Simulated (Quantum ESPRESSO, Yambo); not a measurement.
Related calculations, starting from SnSe2 (1T monolayer).

The cell holds 3 atoms: 1 Sn and 2 Se. Cell: a = 3.873 Å, b = 3.873 Å, c = 15.000 Å, α = 90.0°, β = 90.0°, γ = 120.0°. Vacuum lies along c.

```xyz
3
Lattice="3.8733 0.0000 0.0000 -1.9366 3.3544 0.0000 0.0000 0.0000 15.0000" Properties=species:S:1:pos:R:3
Sn    0.0000    0.0000    7.5000
Se    0.0000    2.2362    9.0955
Se    1.9366    1.1181    5.9045
```

The structure was relaxed with PBE. The runs that relaxed it are not among those shown.

Bethe-Salpeter runs on one mesh (6×6×1) under biaxial strain per length, each on levels shifted by its own G0W0 run. Program: Yambo 5.3.0.

| run | strain (%) | binding (eV) | lowest exciton (eV) |
| --- | --- | --- | --- |
| -2 % | -2 | 0.893 | 1.332 |
| -1 % | -1 | 0.898 | 1.336 |
| +0 % | 0 | 0.902 | 1.334 |
| +1 % | 1 | 0.905 | 1.334 |
| +4 % | 4 | 0.907 | 1.318 |

**Question.** Fit the last column against the strain by a parabola and predict the withheld run, +2 % (strain = 2). How good is the prediction?

A parabola y = a + b x + c x² by least squares on 5 rows; the slopes between neighbouring rows, +0.0035, -0.0015, -0.0003 and -0.0055 eV per %, rise and fall, which is numerical noise more than curvature, so slope and curvature are rough.

lowest exciton: 1.335 −0.00060 x −0.00095 x² eV, with an r.m.s. residual of 0.001 eV. It predicts 1.330 eV; the run gave 1.330 eV, a miss of +0.000 eV, 0 % of the range of the series. The prediction is good.

At zero strain the line moves by −1 meV per % and the binding by +3, so the direct gap moves by their sum, +3. One mesh does not settle the size of the binding.

Limits: not at the basis limit; no spin-orbit coupling.

Wall times in the study that this comes from, which may hold more runs than are used here (PBE, SnSe2, 3 atoms, cutoff 104 Ry), on shared hosts:

| program | run | k-mesh | bands | empty bands | hardware | runs | wall time |
| --- | --- | --- | --- | --- | --- | --- | --- |
| Quantum ESPRESSO's pw.x | SCF | 9×9×1 | – | – | 4 MPI ranks of Arm Neoverse V1 | 6 | 57 to 68 s each |
| Quantum ESPRESSO's pw.x | states at fixed density | 6×6×1 | 126 | – | 4 MPI ranks of Arm Neoverse V1 | 6 | 54 to 71 s each |

Each time is that of one step. Some steps read the files of earlier runs, which need not all be listed here.

[Paths, hosts, dates, memory and timing lines, banners, echoed tables and standing remarks are left out of the program output.]

[Logs are printed without paths, hosts, clocks, repeated set-up lines and the standing remarks that a program may print on its own settings, such as how far it seeks lower states.]

[Runs of the session that timed out or met a known fault of the program may be left out.]

[Hosts, paths, dates, database ids (printed as entryN), source tags and the programs' standing remarks are cut or masked in the printed files.]

[This study's Quantum ESPRESSO runs used version 7.5.]
